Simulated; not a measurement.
**KMnF3 (cubic perovskite) (Pm-3m): Hubbard U and Hund's J by constrained RPA**

How strongly is the local Coulomb interaction screened in KMnF3 (cubic perovskite) (Pm-3m)?

Main program and level: unnamed code; non-magnetic LDA, then constrained RPA, plane waves, PAW.

The structure was built from a prototype and need not be the compound's stable phase.

## (1) Starting point

It takes space group Pm-3m (No. 221, cubic). Conventional cell: a = 3.869 Å, b = 3.869 Å, c = 3.869 Å, α = 90.00°, β = 90.00°, γ = 90.00°. Nearest to K lie 12 F at 2.74 Å. Nearest to Mn lie 6 F at 1.93 Å. F has 2 Mn at 1.93 Å and 4 K at 2.74 Å nearest. Farther neighbours and most contacts between anions are not listed.

As a file:

```cif
data_structure
_symmetry_space_group_name_H-M 'P 1'
_symmetry_Int_Tables_number 1
_cell_length_a 3.8687
_cell_length_b 3.8687
_cell_length_c 3.8687
_cell_angle_alpha 90.000
_cell_angle_beta 90.000
_cell_angle_gamma 90.000
_cell_volume 57.90
loop_
_atom_site_label
_atom_site_type_symbol
_atom_site_fract_x
_atom_site_fract_y
_atom_site_fract_z
_atom_site_occupancy
K1 K 0.00000 0.00000 0.00000 1
Mn2 Mn 0.50000 0.50000 0.50000 1
F3 F 0.50000 0.50000 0.00000 1
F4 F 0.50000 0.00000 0.50000 1
F5 F 0.00000 0.50000 0.50000 1
```

The structure was relaxed with LDA. The structure type comes from a generator and need not be one that this composition takes. The structure was generated from a model, not taken from a measurement. The runs that relaxed it are not among those shown. The program's search for lower electronic states was switched off, so nothing shows that the state found is the lowest. The default PAW set here is soft_2. Its files were made with PBE.

## (2) LDA bands and orbital weights

This step: DFT, LDA, plane waves, PAW.

input.yaml reads:

```yaml
crystal:
  lattice:
    - [0.0, -3.86870287, 0.0]
    - [0.0, 0.0, 3.86870287]
    - [-3.86870287, 0.0, 0.0]
  atoms:
    - { symbol: K, position: [0.0, 0.0, 0.0] }
    - { symbol: Mn, position: [0.5, 0.5, 0.5] }
    - { symbol: F, position: [0.5, 0.5, 0.0] }
    - { symbol: F, position: [0.5, 0.0, 0.5] }
    - { symbol: F, position: [0.0, 0.5, 0.5] }
kpoints:
  mp_grid: { grid: [6, 6, 6] }
  band_path:
    path:
      - [[0.0, 0.0, 0.0], [0.0, 0.5, 0.0], [0.5, 0.5, 0.0], [0.0, 0.0, 0.0], [0.5, 0.5, 0.5], [0.0, 0.5, 0.0]]
      - [[0.5, 0.5, 0.5], [0.5, 0.5, 0.0]]
    npoints: 10
hamiltonian:
  xc: lda
scf:
  occupations: { method: gaussian, width: 0.08 }
  n_extra_bands: 19
  max_iter: 150
  lower_state_search: "off"
output:
  eigenvalues: true
  forces: true
  stress: true
  fatbands: true
  write_density: true
  write_potential: true
  elf: true
  volumetric_format: npy
```

Run with:

```bash
$ dft run input.yaml --threads 4 --pin off --max-ram 9216MiB --backend cpu --events-out ev --progress --plain --runs-dir out
```

Numbers of over 12 decimals in the logs are rounded to 6 here.

The program printed:

```text
scf.n_extra_bands = 19 over 23 filled bands (N_el = 45.0): the run solves 42 bands
Engine: dft, aarch64-unknown-linux-gnu
Pseudopotentials: kind: paw
Pseudopotential: K, paw, valence charge 9, recommended cutoff 420 eV (normal), K.paw
Pseudopotential: Mn, paw, valence charge 15, recommended cutoff 420 eV (normal), Mn.paw
Pseudopotential: F, paw, valence charge 7, recommended cutoff 420 eV (normal), F.paw
Functional definition: SPW92
  exchange = slater_x
  correlation = pw_c
Crystal: 5 atoms, lattice volume = 57.902 Å³
Basis set: ecut = 420 eV, 1141 PW (Γ)
Bands: 42, of which v1, the nominal top of the filled ones, is band 23 counted from 1 (22 counted from 0)
Symmetry: 48 space group operations
Space group: Pm-3m (ITA 221), of the structure as read, at distance tolerance 3.9e-5 Å
k-points: 20 of 216
Non-local potential: K, projectors of the file, l = 0: 3, l = 1: 2, l = 2: 2
Non-local potential: Mn, projectors of the file, l = 0: 3, l = 1: 2, l = 2: 3, l = 3: 1
Non-local potential: F, projectors of the file, l = 0: 2, l = 1: 2, l = 2: 1
PAW form: soft (Blöchl's): semilocal exchange-correlation on the pseudo side does not see the compensation charge
PAW frozen core: K, regenerated for the run's functional, and the local potential with it (the file was generated under x = pbe(κ = 0.804, μ = 0.219515), c = pbe(β = 0.066725))
PAW frozen core: Mn, regenerated for the run's functional, and the local potential with it (the file was generated under x = pbe(κ = 0.804, μ = 0.219515), c = pbe(β = 0.066725))
PAW frozen core: F, regenerated for the run's functional, and the local potential with it (the file was generated under x = pbe(κ = 0.804, μ = 0.219515), c = pbe(β = 0.066725))
PAW one-centre angular grid: K, 110 points (default); XC on 64 Gauss nodes
PAW one-centre angular grid: Mn, 590 points (default); XC on 64 Gauss nodes
PAW one-centre angular grid: F, 110 points (default); XC on 64 Gauss nodes
Initial density: superposition of atomic densities (neutral atoms: chi_scale 0, normalization atom), corrected by the library's trained network
Initial wavefunctions: pseudopotential atomic-orbital guess
Functional: x = slater, c = lda
SCF iter   1: F=—  HF=-7720.918511 eV  |F-HF|=—  |Δ(HF+E_count)|=         —  Δρ=2.29e-2  dr2=1.84e-1  ethr=1.77e-3  ⟨swp⟩=5.2  Hψ=3580  notcnv=0  defer=167
preconditioner: auto → LDOS  [metal: Δε(μ)=0.006 eV  Ē_g=21.113 eV  σ=0.080 eV  W_gap=0.05  n_scr=18 (ndim 8)  ℏωp=28.9 eV  f_vac=0.044  D(μ)=6.25/eV (n_scr^D=80)  β→1.0]
SCF iter   2: F=—  HF=-7720.889759 eV  |F-HF|=—  |Δ(HF+E_count)|=   2.88e-2  Δρ=1.76e-2  dr2=8.46e-2  ethr=4.09e-4  ⟨swp⟩=2.1  Hψ=1555  notcnv=0  defer=226
SCF iter   3: F=—  HF=-7720.860194 eV  |F-HF|=—  |Δ(HF+E_count)|=   2.96e-2  Δρ=3.04e-3  dr2=4.59e-3  ethr=1.88e-4  ⟨swp⟩=2.0  Hψ=1208  notcnv=0  defer=226
SCF iter   4: F=—  HF=-7720.859340 eV  |F-HF|=—  |Δ(HF+E_count)|=   8.53e-4  Δρ=1.79e-3  dr2=1.82e-3  ethr=1.02e-5  ⟨swp⟩=2.2  Hψ=927  notcnv=0  defer=226
SCF iter   5: F=—  HF=-7720.859011 eV  |F-HF|=—  |Δ(HF+E_count)|=   3.30e-4  Δρ=9.02e-4  dr2=4.91e-4  ethr=4.04e-6  ⟨swp⟩=1.9  Hψ=660  notcnv=0  defer=226
SCF iter   6: F=—  HF=-7720.858892 eV  |F-HF|=—  |Δ(HF+E_count)|=   1.18e-4  Δρ=2.50e-4  dr2=3.05e-5  ethr=1.09e-6  ⟨swp⟩=2.1  Hψ=896  notcnv=0  defer=226
SCF iter   7: F=—  HF=-7720.858884 eV  |F-HF|=—  |Δ(HF+E_count)|=   8.25e-6  Δρ=4.48e-5  dr2=7.22e-7  ethr=6.78e-8  ⟨swp⟩=2.0  Hψ=975  notcnv=0  defer=226
SCF iter   8: F=-7720.858884 eV  HF=-7720.858884 eV  |F-HF|=1.11e-8  |Δ(HF+E_count)|=   3.18e-8  Δρ=8.51e-6  dr2=2.26e-8  ethr=2.22e-10  ⟨swp⟩=14.9  Hψ=6141  notcnv=0
SCF 1 converged in 8 iterations: F = -7720.858884 eV  dr2 = 2.26e-8
  greatest PAW one-centre occupation: 1.002 electrons in one spin orbital (limit 2), on the Mn atom at site 1 (counted from 0), in its partial waves of l = 1
NSCF: frozen V_eff on 62 k-points
SCF converged after 8 iterations
Free energy (F): -7720.858884 eV
Harris-Foulkes:  -7720.858884 eV  (|F-HF|=1.11e-8)
Internal energy: -7720.838565 eV  (E = F + TS)
E sigma→0 (E₀):  -7720.848725 eV
Entropy (-TS):   -0.020319 eV (-4.064 meV/atom)
Fermi energy:    10.404050 eV
--- Per-component energies (eV) ---
  E_band       = -417.488168
  E_kinetic    = 1180.357810
  E_local      = -4515.127107  (includes V_loc(G=0)·N_el)
  E_nonlocal   = 495.170981
  E_hartree    = 1784.733108
  E_xc         = -480.251067
  E_vxc        = -612.234743  (∫ρ·V_xc dr)
  E_paw        = -2550.770449  (= ΣΔE_a)
  E_vpaw       = -535.128617  (= ΣTr[D̂ρ^β])
  E_aug_tail   = 0.005985  (compensation charges beyond the density's cutoff)
  E_ewald      = -3635.939036
  E_core_change = 0.981208  (= ΣΔE_core)
  E_smearing   = -0.020319  (= −TS)
  E_closure    = 0.000000  (closes the sum)
  Σ components = -7720.858884   (vs F -7720.858884, Δ=0.00e0)
--- Forces (eV/Å), atoms counted from 1 ---
  atom   1  K     -0.00000000     0.00000000     0.00000000
  atom   2  Mn     0.00000000     0.00000000     0.00000000
  atom   3  F      0.00000000     0.00000000     0.00000000
  atom   4  F     -0.00000000     0.00000000    -0.00000000
  atom   5  F     -0.00000000     0.00000000     0.00000000
  max |Σ_I F_I| component: 9.78e-29 eV/Å
--- Stress (GPa, compression-positive) ---
       -0.026467       0.000000       0.000000
        0.000000      -0.026467       0.000000
        0.000000      -0.000000      -0.026467
  P = ⅓ Tr σ = -0.0265 GPa (-0.265 kbar)
--- Band table (eV; the first three rows and the last of 20) ---
  k-point 0: bands = [... 19 lower, 4.0113, 9.3270, 9.3270, 9.3270, 10.3398, 10.3398, 12.4914, 14.7227, ... 15 higher]
  k-point 1: bands = [... 19 lower, 3.9319, 9.3440, 9.5477, 9.5477, 10.3431, 10.7148, 13.0132, 14.9904, ... 15 higher]
  k-point 2: bands = [... 19 lower, 3.8086, 9.3783, 9.9744, 9.9744, 10.3489, 11.2927, 14.2642, 15.5547, ... 15 higher]
  k-point 19: bands = [... 19 lower, 4.4015, 10.6983, 10.6983, 10.6983, 12.7972, 12.7972, 15.4176, 15.4176, ... 15 higher]
```

The job ended after 2.4 s (4 threads of Arm Neoverse V2, shared host; peak memory 0.37 GiB).

Numbers from this step:

```
pressure : -0.02647 GPa
```

Electronic bands along the path, in eV, zero at the Fermi level:

```
    point  band 20  band 21  band 22  band 23  band 24  band 25  band 26  band 27
        Γ    -6.39    -1.08    -1.08    -1.08    -0.06    -0.06     2.09     4.32
  halfway    -6.54    -1.04    -0.64    -0.64    -0.06     0.62     3.19     4.86
        X    -6.65    -1.01    -0.22    -0.22    -0.05     1.13     4.70     5.45
  halfway    -6.33    -0.60    -0.22     0.01     0.32     1.71     5.43     5.80
        M    -6.03    -0.21    -0.21     0.27     0.44     2.39     5.69     6.24
  halfway    -6.43    -0.63    -0.62    -0.33     0.25     1.15     4.01     5.36
        Γ    -6.39    -1.08    -1.08    -1.08    -0.06    -0.06     2.09     4.32
  halfway    -6.38    -0.34    -0.31    -0.31     1.14     1.14     4.51     5.92
        R    -6.00     0.29     0.29     0.29     2.39     2.39     5.01     5.01
  halfway    -6.27    -0.31     0.00     0.03     1.13     1.86     5.67     5.67
        X    -6.65    -1.01    -0.22    -0.22    -0.05     1.13     4.70     5.45
jump to R    -6.00     0.29     0.29     0.29     2.39     2.39     5.01     5.01
  halfway    -6.02     0.02     0.02     0.28     1.44     2.39     5.37     5.87
        M    -6.03    -0.21    -0.21     0.27     0.44     2.39     5.69     6.24
```

Of the projections kept (Mn 3d, F 2p), the largest for each band there; the rest of the weight can lie on other orbitals:

```
point    band 20     band 21     band 22     band 23     band 24     band 25    band 26    band 27
    Γ  F 2p 0.98  Mn 3d 0.98  Mn 3d 0.98  Mn 3d 0.98  Mn 3d 0.94  Mn 3d 0.94          -          -
    X  F 2p 0.99  Mn 3d 0.99  Mn 3d 0.91  Mn 3d 0.91  Mn 3d 0.94  Mn 3d 0.78  F 2p 0.08  F 2p 0.01
    M  F 2p 1.00  Mn 3d 0.90  Mn 3d 0.90  Mn 3d 0.88  Mn 3d 0.87  Mn 3d 0.73  F 2p 0.07  F 2p 0.02
    Γ  F 2p 0.98  Mn 3d 0.98  Mn 3d 0.98  Mn 3d 0.98  Mn 3d 0.94  Mn 3d 0.94          -          -
    R  F 2p 1.00  Mn 3d 0.88  Mn 3d 0.88  Mn 3d 0.88  Mn 3d 0.73  Mn 3d 0.73          -          -
    X  F 2p 0.99  Mn 3d 0.99  Mn 3d 0.91  Mn 3d 0.91  Mn 3d 0.94  Mn 3d 0.78  F 2p 0.08  F 2p 0.01
```

ELF in the ac plane at fractional y = 0.500, with atoms of Mn and F within 0.2 Å of it. It is the smooth field of the valence electrons, not physical close to the nuclei.

Ten even steps from '0' (0.01) to '9' (0.89), each cell a mean:
```
00037876886200
00014788873100
21001345421012
75200110110136
88511333321278
78721588731488
57831599830586
78831589831487
88621455531378
76311111110147
42101233210013
00013688752000
00026887885100
00047875787200
```
Columns run along a (3.9 Å), rows up along c (3.9 Å). Atoms in or near the plane, at fractional coordinates: Mn at (0.50, 0.50), F at (0.50, 0.00), F at (0.00, 0.50).

Electrostatic potential energy in the ac plane at fractional y = 0.500, with atoms of Mn and F within 0.2 Å of it. With pseudopotentials it is smooth inside the atoms' cores, unlike the true potential.

Ten even steps from '_' (-44 eV) to '@' (12 eV), each cell a mean:
```
@@@@@@@@@@==....::**@@@@@@@@
@@@@@@@@@@##==--++%%@@@@@@@@
@@@@@@@@@@@@%%##%%@@@@@@@@@@
@@@@@@@@@@%%****##%%@@@@@@@@
++##@@@@%%++--::--**%%@@%%**
..::**%%**::______--##%%++::
__..++%%++..______::**##--..
..::**%%++..______--**%%==..
--++%%@@##==....::++%%@@##==
@@@@@@@@%%##++++**%%@@@@@@@@
@@@@@@@@@@@@%%%%%%@@@@@@@@@@
@@@@@@@@@@%%**++**@@@@@@@@@@
@@@@@@@@@@++::..::##@@@@@@@@
@@@@@@@@@@--..__..++@@@@@@@@
```
Columns run along a (3.9 Å; values clipped at the 3rd and 97th percentile), rows up along c (3.9 Å). Atoms in or near the plane, at fractional coordinates: Mn at (0.50, 0.50), F at (0.50, 0.00), F at (0.00, 0.50).

[end of part 1 of 2]

[Paths, hosts, dates, memory and timing lines, banners, echoed tables and standing remarks are left out of the program output.]

[Logs are printed without paths, hosts, clocks, repeated set-up lines and the standing remarks that a program may print on its own settings, such as how far it seeks lower states.]

[Runs of the session that timed out or met a known fault of the program may be left out.]

[Hosts, paths, dates, database ids (printed as entryN), source tags and the programs' standing remarks are cut or masked in the printed files.]
